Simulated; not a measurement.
**3-layer 1T-ZrS2 (AA) in a perpendicular field**

What dipole does a perpendicular field induce in the 3-layer 1T-ZrS2 (AA), and does the gap follow? A positive field points along +c.

Main program and level: unnamed code; plane-wave DFT, PBE-D3(BJ), built-in PAW.

**1. The structure**

The cell holds 9 atoms: 6 S and 3 Zr. Cell: a = 3.680 Å, b = 3.680 Å, c = 61.952 Å, α = 90.0°, β = 90.0°, γ = 120.0°. Regions: layer 1: 1T-ZrS2, 3 atoms (2 S and 1 Zr); layer 2: 1T-ZrS2, 3 atoms (2 S and 1 Zr); layer 3: 1T-ZrS2, 3 atoms (2 S and 1 Zr). Vacuum lies along c.

**2. Relaxation**

The starting cell is a guess, so the in-plane lattice and the atoms are relaxed first, with the slab cut off from its images along the normal.

Contents of input.yaml:

```yaml
crystal:
  lattice:
    - [3.68, 0.0, 0.0]
    - [-1.84, 3.1869734859, 0.0]
    - [0.0, 0.0, 61.9524123884]
  atoms:
    - { symbol: S, position: [0.6666666667, 0.3333333333, 0.3752880494] }
    - { symbol: Zr, position: [0.0, 0.0, 0.4007172781] }
    - { symbol: S, position: [0.3333333333, 0.6666666667, 0.4261465068] }
    - { symbol: S, position: [0.6666666667, 0.3333333333, 0.4745707713] }
    - { symbol: Zr, position: [0.0, 0.0, 0.5] }
    - { symbol: S, position: [0.3333333333, 0.6666666667, 0.5254292287] }
    - { symbol: S, position: [0.6666666667, 0.3333333333, 0.5738534932] }
    - { symbol: Zr, position: [0.0, 0.0, 0.5992827219] }
    - { symbol: S, position: [0.3333333333, 0.6666666667, 0.6247119506] }
  periodic: [true, true, false]
kpoints:
  mp_grid: { grid: [12, 12, 1] }
hamiltonian:
  xc: pbe
  dispersion: d3bj
scf:
  occupations: { method: fermi_dirac, width: 0.05 }
  convergence: { dr2_threshold: 1.0e-09 }
relax:
  f_tol: 0.004
  max_steps: 90
  cell: {}
output:
  write_potential: true
  write_density: true
  volumetric_format: npy
```

Launch:

```
dft run input.yaml --threads 4 --pin off --max-ram 8192MiB --backend cpu --events-out ev --progress --plain --runs-dir out
```

Numbers of over 12 decimals in the logs are rounded to 6 here.

The program printed:

```text
Warning: relax.cell: scf.convergence.dr2_threshold = 1e-9 eV is looser than the 1.38926344052e-10 eV advised for a relaxation that steers and ends on the stress (1e-10 eV for each atom of the cell: 9, times the square of relax.cell.stress_2d_tol = 0.05 N/m over 25.5 Å (the atoms' height at the walk's start and 5 Å past either face), 1.964e-2 GPa, over a crystal's default 0.05). What an SCF threshold leaves in a stress goes as its square root, and in the free energy as the threshold itself, and one threshold admits the most on a small cell: [figures from the program's tests cut] Set scf.convergence.dr2_threshold to 1.38926344052e-10 eV or tighter. [rest of the remark cut]
Engine: dft, x86_64-unknown-linux-gnu
Pseudopotentials: kind: paw
Pseudopotential: S, paw, valence charge 6, recommended cutoff 420 eV (normal), S.paw
Pseudopotential: Zr, paw, valence charge 12, recommended cutoff 420 eV (normal), Zr.paw
Functional definition: PBE
  parameter kappa = 0.804
  parameter beta = 0.066725
  exchange = pbe_x(kappa = kappa, mu = beta*pi^2/3)
  correlation = pbe_c(beta = beta)
Crystal: 9 atoms, lattice volume = 726.582 Å³
Basis set: ecut = 420 eV, 14175 PW (Γ), exchange–correlation on 50×50×864 points (8 copies of the dense FFT grid, shifted against one another)
Bands: 45, of which v1, the nominal top of the filled ones, is band 36 counted from 1 (35 counted from 0)
Symmetry: 12 space group operations
Space group: P-3m1 (ITA 164), of the structure as read, at distance tolerance 9.0e-5 Å
k-points: 19 of 144
Non-local potential: S, projectors of the file, l = 0: 2, l = 1: 2, l = 2: 2
Non-local potential: Zr, projectors of the file, l = 0: 3, l = 1: 2, l = 2: 2, l = 3: 2
PAW form: soft (Blöchl's): semilocal exchange-correlation on the pseudo side does not see the compensation charge
PAW one-centre angular grid: S, 110 points (default); XC on 64 Gauss nodes
PAW one-centre angular grid: Zr, 590 points (default); XC on 64 Gauss nodes
Initial density: superposition of atomic densities (neutral atoms: chi_scale 0, normalization atom), corrected by the library's trained network
Initial wavefunctions: pseudopotential atomic-orbital guess
Functional: x = pbe(κ = 0.804, μ = 0.219515), c = pbe(β = 0.066725)
SCF iter   1: F=—  HF=-17980.076924 eV  |F-HF|=—  |Δ(HF+E_count)|=         —  Δρ=7.03e-4  dr2=1.73e-2  ethr=1.77e-3  ⟨swp⟩=10.1  Hψ=4968  notcnv=0  defer=3
preconditioner: auto → Resta (q_TF=auto, 1.856 Å⁻¹)  ε∞=2.9  [insulator: Δε(μ)=0.711 eV  Ē_g=6.886 eV  σ=0.050 eV  W_gap=1.00  n_scr=36 (ndim 8)  ℏωp=9.5 eV  f_vac=0.693  D(μ)=0.00/eV (n_scr^D=0)  ε∞_Penn≈2.9  vacuum switching on, ρ_ref=3.4e-3 e/Å³]
SCF iter   2: F=—  HF=-17980.076280 eV  |F-HF|=—  |Δ(HF+E_count)|=   6.44e-4  Δρ=5.57e-4  dr2=1.25e-2  ethr=2.40e-5  ⟨swp⟩=3.3  Hψ=2118  notcnv=0  defer=37
SCF iter   3: F=—  HF=-17980.075282 eV  |F-HF|=—  |Δ(HF+E_count)|=   9.98e-4  Δρ=2.49e-4  dr2=7.51e-4  ethr=1.74e-5  ⟨swp⟩=2.0  Hψ=1055  notcnv=0  defer=37
SCF iter   4: F=—  HF=-17980.076202 eV  |F-HF|=—  |Δ(HF+E_count)|=   9.20e-4  Δρ=1.02e-4  dr2=1.85e-4  ethr=1.04e-6  ⟨swp⟩=3.1  Hψ=1647  notcnv=0  defer=37
SCF iter   5: F=—  HF=-17980.076330 eV  |F-HF|=—  |Δ(HF+E_count)|=   1.27e-4  Δρ=4.11e-5  dr2=2.51e-5  ethr=2.57e-7  ⟨swp⟩=2.4  Hψ=1447  notcnv=0  defer=37
SCF iter   6: F=—  HF=-17980.076568 eV  |F-HF|=—  |Δ(HF+E_count)|=   2.38e-4  Δρ=1.47e-5  dr2=4.70e-6  ethr=3.49e-8  ⟨swp⟩=2.7  Hψ=1632  notcnv=0  defer=37
SCF iter   7: F=—  HF=-17980.076846 eV  |F-HF|=—  |Δ(HF+E_count)|=   2.78e-4  Δρ=5.72e-6  dr2=3.31e-7  ethr=6.53e-9  ⟨swp⟩=3.2  Hψ=1598  notcnv=0  defer=38
SCF iter   8: F=—  HF=-17980.076847 eV  |F-HF|=—  |Δ(HF+E_count)|=   1.02e-6  Δρ=3.91e-6  dr2=3.54e-7  ethr=4.60e-10  ⟨swp⟩=3.4  Hψ=1869  notcnv=0  defer=38
SCF iter   9: F=—  HF=-17980.076847 eV  |F-HF|=—  |Δ(HF+E_count)|=   4.98e-8  Δρ=6.52e-7  dr2=5.87e-9  ethr=4.60e-10  ⟨swp⟩=2.1  Hψ=1142  notcnv=0  defer=38
SCF iter  10: F=-17980.076847 eV  HF=-17980.076847 eV  |F-HF|=1.38e-9  |Δ(HF+E_count)|=   1.02e-8  Δρ=2.65e-7  dr2=5.72e-10  ethr=1.39e-12  ⟨swp⟩=12.1  Hψ=7337  notcnv=0
SCF 1 converged in 10 iterations: F = -17980.076847 eV  dr2 = 5.72e-10
  greatest PAW one-centre occupation: 0.995 electrons in one spin orbital (limit 2), on the Zr atom at site 4 (counted from 0), in its partial waves of l = 0
relax step   1: F+E_penalty+E_count = -17980.07684663 eV  Δ(F+E_penalty+E_count) = +0.000e0 eV  max|allowed force component| = 1.362e0 eV/Å  Δτ_max = 0.0000 Å  P = -11.510 N/m  Ω = 726.582 Å³  fix = [c, alpha, beta]  reactions: c -0.000 N/m  (10 SCF iters, accepted)
Crystal: 9 atoms, lattice volume = 712.403 Å³
Basis set: ecut = 420 eV, 13719 PW (Γ), exchange–correlation on 50×50×864 points (8 copies of the dense FFT grid, shifted against one another)
Initial density: handed on by an earlier stage of this run
Initial wavefunctions: those handed on with the density
iter 1 solved again at ethr=1.28e-3 eV; its pass at ethr=3.10e-3 eV (dr2=9.21e-1 eV) is discarded
SCF iter   1: F=—  HF=-17980.671438 eV  |F-HF|=—  |Δ(HF+E_count)|=         —  Δρ=6.02e-3  dr2=1.04e0  ethr=1.28e-3  ⟨swp⟩=2.0  Hψ=5640  notcnv=0
preconditioner: auto → Resta (q_TF=auto, 1.862 Å⁻¹)  ε∞=2.8  [insulator: Δε(μ)=1.114 eV  Ē_g=7.204 eV  σ=0.050 eV  W_gap=1.00  n_scr=36 (ndim 8)  ℏωp=9.6 eV  f_vac=0.699  D(μ)=0.00/eV (n_scr^D=0)  ε∞_Penn≈2.8  vacuum switching on, ρ_ref=3.8e-3 e/Å³]
SCF iter   2: F=—  HF=-17980.465899 eV  |F-HF|=—  |Δ(HF+E_count)|=   2.06e-1  Δρ=2.77e-3  dr2=9.47e-2  ethr=1.28e-3  ⟨swp⟩=3.1  Hψ=1614  notcnv=0
SCF iter   3: F=—  HF=-17980.443944 eV  |F-HF|=—  |Δ(HF+E_count)|=   2.20e-2  Δρ=1.04e-3  dr2=1.04e-2  ethr=1.31e-4  ⟨swp⟩=2.9  Hψ=1827  notcnv=0
SCF iter   4: F=—  HF=-17980.442334 eV  |F-HF|=—  |Δ(HF+E_count)|=   1.61e-3  Δρ=3.78e-4  dr2=2.47e-3  ethr=1.45e-5  ⟨swp⟩=3.2  Hψ=1862  notcnv=0  defer=1
SCF iter   5: F=—  HF=-17980.442251 eV  |F-HF|=—  |Δ(HF+E_count)|=   8.21e-5  Δρ=1.96e-4  dr2=1.17e-3  ethr=3.43e-6  ⟨swp⟩=2.8  Hψ=1438  notcnv=0  defer=1
SCF iter   6: F=—  HF=-17980.442175 eV  |F-HF|=—  |Δ(HF+E_count)|=   7.63e-5  Δρ=6.97e-5  dr2=1.12e-4  ethr=1.63e-6  ⟨swp⟩=2.3  Hψ=1130  notcnv=0  defer=1
SCF iter   7: F=—  HF=-17980.442184 eV  |F-HF|=—  |Δ(HF+E_count)|=   8.62e-6  Δρ=1.49e-5  dr2=1.94e-6  ethr=1.56e-7  ⟨swp⟩=3.1  Hψ=1514  notcnv=0  defer=1
SCF iter   8: F=—  HF=-17980.442445 eV  |F-HF|=—  |Δ(HF+E_count)|=   2.61e-4  Δρ=4.19e-6  dr2=3.12e-7  ethr=2.70e-9  ⟨swp⟩=3.2  Hψ=1945  notcnv=0  defer=1
SCF iter   9: F=—  HF=-17980.442445 eV  |F-HF|=—  |Δ(HF+E_count)|=   3.09e-8  Δρ=1.94e-6  dr2=9.04e-8  ethr=4.34e-10  ⟨swp⟩=2.8  Hψ=1635  notcnv=0  defer=1
[...]
SCF iter   6: F=—  HF=-17980.656230 eV  |F-HF|=—  |Δ(HF+E_count)|=   8.09e-5  Δρ=5.63e-5  dr2=1.68e-5  ethr=3.02e-7  ⟨swp⟩=3.0  Hψ=1797  notcnv=0
SCF iter   7: F=—  HF=-17980.656297 eV  |F-HF|=—  |Δ(HF+E_count)|=   6.66e-5  Δρ=1.43e-5  dr2=3.52e-6  ethr=2.33e-8  ⟨swp⟩=3.2  Hψ=1714  notcnv=0
SCF iter   8: F=—  HF=-17980.656573 eV  |F-HF|=—  |Δ(HF+E_count)|=   2.76e-4  Δρ=5.56e-6  dr2=5.96e-7  ethr=4.89e-9  ⟨swp⟩=2.9  Hψ=1548  notcnv=0
SCF iter   9: F=—  HF=-17980.656573 eV  |F-HF|=—  |Δ(HF+E_count)|=   5.29e-8  Δρ=1.85e-6  dr2=2.25e-8  ethr=8.27e-10  ⟨swp⟩=3.0  Hψ=1546  notcnv=0
SCF iter  10: F=—  HF=-17980.656573 eV  |F-HF|=—  |Δ(HF+E_count)|=   1.82e-8  Δρ=4.42e-7  dr2=2.25e-9  ethr=3.12e-11  ⟨swp⟩=3.0  Hψ=1838  notcnv=0
SCF iter  11: F=-17980.656573 eV  HF=-17980.656573 eV  |F-HF|=7.57e-10  |Δ(HF+E_count)|=   1.56e-9  Δρ=1.28e-7  dr2=2.75e-10  ethr=1.39e-12  ⟨swp⟩=11.6  Hψ=6871  notcnv=0
SCF 3 converged in 11 iterations: F = -17980.656573 eV  dr2 = 2.75e-10
relax step   3: F+E_penalty+E_count = -17980.65657283 eV  Δ(F+E_penalty+E_count) = -2.141e-1 eV  max|allowed force component| = 8.079e-2 eV/Å  Δτ_max = 0.1935 Å  P = -1.170 N/m  Ω = 713.399 Å³  energy of the carried Pulay correction = +3.175e-4 eV  fix = [c, alpha, beta]  reactions: c -0.000 N/m  (11 SCF iters, accepted)
[...]
relax step   4: F+E_penalty+E_count = -17980.68910415 eV  Δ(F+E_penalty+E_count) = -3.253e-2 eV  max|allowed force component| = 5.941e-2 eV/Å  Δτ_max = 0.1946 Å  P = -0.158 N/m  Ω = 709.211 Å³  energy of the carried Pulay correction = +4.196e-4 eV  fix = [c, alpha, beta]  reactions: c -0.000 N/m  (11 SCF iters, accepted)
[...]
relax step   5: F+E_penalty+E_count = -17980.69259782 eV  Δ(F+E_penalty+E_count) = -3.494e-3 eV  max|allowed force component| = 2.803e-2 eV/Å  Δτ_max = 0.1584 Å  P = +0.080 N/m  Ω = 710.114 Å³  energy of the carried Pulay correction = +3.975e-4 eV  fix = [c, alpha, beta]  reactions: c +0.000 N/m  (12 SCF iters, accepted)
[...]
relax step   6: F+E_penalty+E_count = -17980.69425566 eV  Δ(F+E_penalty+E_count) = -1.658e-3 eV  max|allowed force component| = 7.938e-3 eV/Å  Δτ_max = 0.0342 Å  P = +0.011 N/m  Ω = 710.607 Å³  energy of the carried Pulay correction = +3.855e-4 eV  fix = [c, alpha, beta]  reactions: c +0.000 N/m  (10 SCF iters, accepted)
[...]
relax step   7: F+E_penalty+E_count = -17980.69450472 eV  Δ(F+E_penalty+E_count) = -2.491e-4 eV  max|allowed force component| = 1.417e-3 eV/Å  Δτ_max = 0.0193 Å  P = -0.006 N/m  Ω = 710.604 Å³  energy of the carried Pulay correction = +3.856e-4 eV  fix = [c, alpha, beta]  reactions: c -0.000 N/m  (10 SCF iters, accepted)
Initial wavefunctions: pseudopotential atomic-orbital guess (no wavefunctions were taken with the density)
iter 1 solved again at ethr=5.06e-8 eV; its pass at ethr=3.10e-3 eV (dr2=3.64e-5 eV) is discarded
SCF iter   1: F=—  HF=-17980.693663 eV  |F-HF|=—  |Δ(HF+E_count)|=         —  Δρ=1.06e-5  dr2=9.57e-8  ethr=5.06e-8  ⟨swp⟩=7.0  Hψ=9823  notcnv=0
preconditioner: auto → Resta (q_TF=auto, 1.863 Å⁻¹)  ε∞=2.8  [insulator: Δε(μ)=0.973 eV  Ē_g=7.265 eV  σ=0.050 eV  W_gap=1.00  n_scr=36 (ndim 8)  ℏωp=9.7 eV  f_vac=0.709  D(μ)=0.00/eV (n_scr^D=0)  ε∞_Penn≈2.8  vacuum switching on, ρ_ref=3.8e-3 e/Å³]
SCF iter   2: F=—  HF=-17980.694066 eV  |F-HF|=—  |Δ(HF+E_count)|=   4.04e-4  Δρ=5.42e-6  dr2=2.58e-8  ethr=1.33e-10  ⟨swp⟩=3.8  Hψ=2367  notcnv=0
SCF iter   3: F=—  HF=-17980.694067 eV  |F-HF|=—  |Δ(HF+E_count)|=   7.73e-8  Δρ=1.25e-6  dr2=2.13e-8  ethr=3.58e-11  ⟨swp⟩=2.6  Hψ=1718  notcnv=0
SCF iter   4: F=-17980.694067 eV  HF=-17980.694067 eV  |F-HF|=6.55e-11  |Δ(HF+E_count)|=   2.59e-9  Δρ=2.60e-7  dr2=1.90e-10  ethr=1.39e-12  ⟨swp⟩=15.2  Hψ=8317  notcnv=0
SCF 8 converged in 4 iterations: F = -17980.694067 eV  dr2 = 1.90e-10
relax step   8: F+E_penalty+E_count = -17980.69406653 eV  Δ(F+E_penalty+E_count) = +4.382e-4 eV  max|allowed force component| = 1.310e-3 eV/Å  Δτ_max = 0.0000 Å  P = -0.004 N/m  Ω = 710.604 Å³  fix = [c, alpha, beta]  reactions: c -0.000 N/m  stress off target by 4.32e-3 N/m on what of the cell is left free  SCF on the basis re-selected at this cell (its energy is not comparable with the rows above)  (4 SCF iters)
basis re-selected at this cell: Δ(F+E_penalty+E_count) = +4.382e-4 eV, ΔP = +0.002 N/m vs the last step (what re-selecting the basis moved, of the pressure what is left beyond the Pulay correction that the steps carried, after the strain that the cell walked since its last selection, with what the two solves' SCF thresholds leave and, on support functions, any second-order correction that the steps lacked; it is no m [...]
SCF converged after 4 iterations
Free energy (F): -17980.694067 eV
Harris-Foulkes:  -17980.694067 eV  (|F-HF|=6.55e-11)
Internal energy: -17980.694059 eV  (E = F + TS)
E sigma→0 (E₀):  -17980.694063 eV
Entropy (-TS):   -0.000008 eV (-0.001 meV/atom)
Fermi energy:    -5.874833 eV
--- Per-component energies (eV) ---
  E_band       = -1457.513102
  E_kinetic    = 1641.959924
  E_local      = -409655.114628  (includes V_loc(G=0)·N_el)
  E_nonlocal   = 403.983218
  E_hartree    = 203760.608791
  E_xc         = -1071.307792
  E_vxc        = -1101.843590  (∫ρ·V_xc dr)
  E_paw        = -12461.595296  (= ΣΔE_a)
  E_vpaw       = -267.715394  (= ΣTr[D̂ρ^β])
  E_aug_tail   = 0.000080  (compensation charges beyond the density's cutoff)
  E_ewald      = 199403.664149
  E_disp       = -2.892505  (pairwise vdW)
  E_smearing   = -0.000008  (= −TS)
  E_closure    = -0.000000  (closes the sum)
  Σ components = -17980.694067   (vs F -17980.694067, Δ=0.00e0)
--- Forces (eV/Å), atoms counted from 1 ---
  atom   1  S     -0.00000000     0.00000000     0.00003556
  atom   2  Zr     0.00000000    -0.00000000     0.00022322
  atom   3  S     -0.00000000    -0.00000000    -0.00130984
  atom   4  S      0.00000000     0.00000000     0.00123418
  atom   5  Zr     0.00000000     0.00000000     0.00000000
  atom   6  S     -0.00000000    -0.00000000    -0.00123418
  atom   7  S      0.00000000     0.00000000     0.00130984
  atom   8  Zr    -0.00000000     0.00000000    -0.00022322
  atom   9  S      0.00000000    -0.00000000    -0.00003556
  max |Σ_I F_I| component: 2.44e-19 eV/Å
--- 2D stress c σ (N/m, compression-positive) ---
       -0.004322      -0.000000      -0.000000
       -0.000000      -0.004322      -0.000000
       -0.000000      -0.000000      -0.000000
  P = ½ c Tr σ = -0.0043 N/m
--- Band table (eV; the first three rows and the last of 19) ---
  k-point 0: bands = [... 32 lower, -6.4272, -6.4272, -6.3731, -6.3731, -4.7484, -4.7484, -4.7219, -4.7219, ... 5 higher]
  k-point 1: bands = [... 32 lower, -6.7343, -6.6321, -6.5671, -6.4080, -4.6895, -4.6555, -4.6369, -4.5003, ... 5 higher]
  k-point 2: bands = [... 32 lower, -7.0000, -6.9239, -6.8119, -6.4491, -4.7542, -4.7290, -4.7161, -3.9998, ... 5 higher]
  k-point 18: bands = [... 32 lower, -8.1471, -8.1471, -8.0080, -7.7784, -4.0048, -3.9481, -3.9117, -3.3929, ... 5 higher]
  the weakly bound empty levels are not read free of the cell's end (no_gap_told)
--- Relaxed structure (7 steps of the walk, 7 accepted, 1 SCFs on fresh bases) ---
  F+E_penalty+E_count = -17980.69406653 eV   max|allowed force component| = 1.310e-3 eV/Å   (the final SCF, on the basis selected at the relaxed cell)
  cell:  # Å, volume = 710.6038 Å³
    - [3.639313, 0, 0]
    - [-1.819656, 3.151737, 0]
    - [0, 0, 61.9524123884]
  atoms:
    - { symbol: S, position: [0.666667, 0.333333, 0.383915] }
    - { symbol: Zr, position: [1.271771125125858e-17, 0, 0.407522] }
    - { symbol: S, position: [0.333333, 0.666667, 0.431079] }
    - { symbol: S, position: [0.666667, 0.333333, 0.476455] }
    - { symbol: Zr, position: [0, 0, 0.5] }
    - { symbol: S, position: [0.333333, 0.666667, 0.523545] }
    - { symbol: S, position: [0.666667, 0.333333, 0.568921] }
    - { symbol: Zr, position: [-1.2717711251258582e-17, 0, 0.592478] }
    - { symbol: S, position: [0.333333, 0.666667, 0.616085] }
```

Elapsed: 76 s, on 4 threads of Intel Xeon Platinum 8488C (Sapphire Rapids), shared host; peak memory 1.6 GiB.

Step by step:

| step | energy less that of the first step (eV) | largest force component (eV/Å) | volume (Å³) |
| --- | --- | --- | --- |
| 1 | 0.0000 | 1.3620 | 726.58 |
| 2 | -0.3656 | 0.9166 | 712.40 |
| 3 | -0.5797 | 0.0808 | 713.40 |
| 4 | -0.6123 | 0.0594 | 709.21 |
| 5 | -0.6158 | 0.0280 | 710.11 |
| 6 | -0.6174 | 0.0079 | 710.61 |
| 7 | -0.6177 | 0.0014 | 710.60 |
| 8* | -0.6172 | 0.0013 | 710.60 |

Relaxation steps marked * repeat the geometry before them on a plane-wave basis chosen anew for their cell, so energy and pressure can jump there.

The run keeps the 12 symmetry operations that it works with, so distortions that break them were not tested.

| cell as run | before | after | change |
| --- | --- | --- | --- |
| a (Å) | 3.680 | 3.639 | -1.1 % |
| b (Å) | 3.680 | 3.639 | -1.1 % |

The atoms that moved most (Å, along periodic axes as changes of fractional coordinates times the final cell, across vacuum about the mean position):

| atom | dx | dy | dz | length |
| --- | --- | --- | --- | --- |
| S9 | 0.000 | 0.000 | -0.534 | 0.534 |
| S1 | 0.000 | 0.000 | 0.534 | 0.534 |
| Zr2 | 0.000 | 0.000 | 0.422 | 0.422 |
| Zr8 | 0.000 | 0.000 | -0.422 | 0.422 |
| S7 | 0.000 | 0.000 | -0.306 | 0.306 |
| S3 | 0.000 | 0.000 | 0.306 | 0.306 |
| S4 | 0.000 | 0.000 | 0.117 | 0.117 |
| S6 | 0.000 | 0.000 | -0.117 | 0.117 |

The relaxed structure:

```cif
data_structure
_symmetry_space_group_name_H-M 'P 1'
_symmetry_Int_Tables_number 1
_cell_length_a 3.6393
_cell_length_b 3.6393
_cell_length_c 61.9524
_cell_angle_alpha 90.000
_cell_angle_beta 90.000
_cell_angle_gamma 120.000
_cell_volume 710.60
loop_
_atom_site_label
_atom_site_type_symbol
_atom_site_fract_x
_atom_site_fract_y
_atom_site_fract_z
_atom_site_occupancy
S1 S 0.66667 0.33333 0.38392 1
Zr2 Zr 0.00000 0.00000 0.40752 1
S3 S 0.33333 0.66667 0.43108 1
S4 S 0.66667 0.33333 0.47645 1
Zr5 Zr 0.00000 0.00000 0.50000 1
S6 S 0.33333 0.66667 0.52355 1
S7 S 0.66667 0.33333 0.56892 1
Zr8 Zr 0.00000 0.00000 0.59248 1
S9 S 0.33333 0.66667 0.61608 1
```

The lattice constant a goes from 3.680 to 3.639 Å.

(Continued in part 2 of 3.)

[Logs are printed without paths, hosts, clocks, repeated set-up lines and the standing remarks that a program may print on its own settings, such as how far it seeks lower states.]

[Hosts, paths, dates, database ids (printed as entryN), source tags and the programs' standing remarks are cut or masked in the printed files.]

[Maps of the electrostatic potential energy from the program leave out the sawtooth potential of an applied field or a dipole correction, so their vacuum need not be flat; planar profiles and work functions include it.]
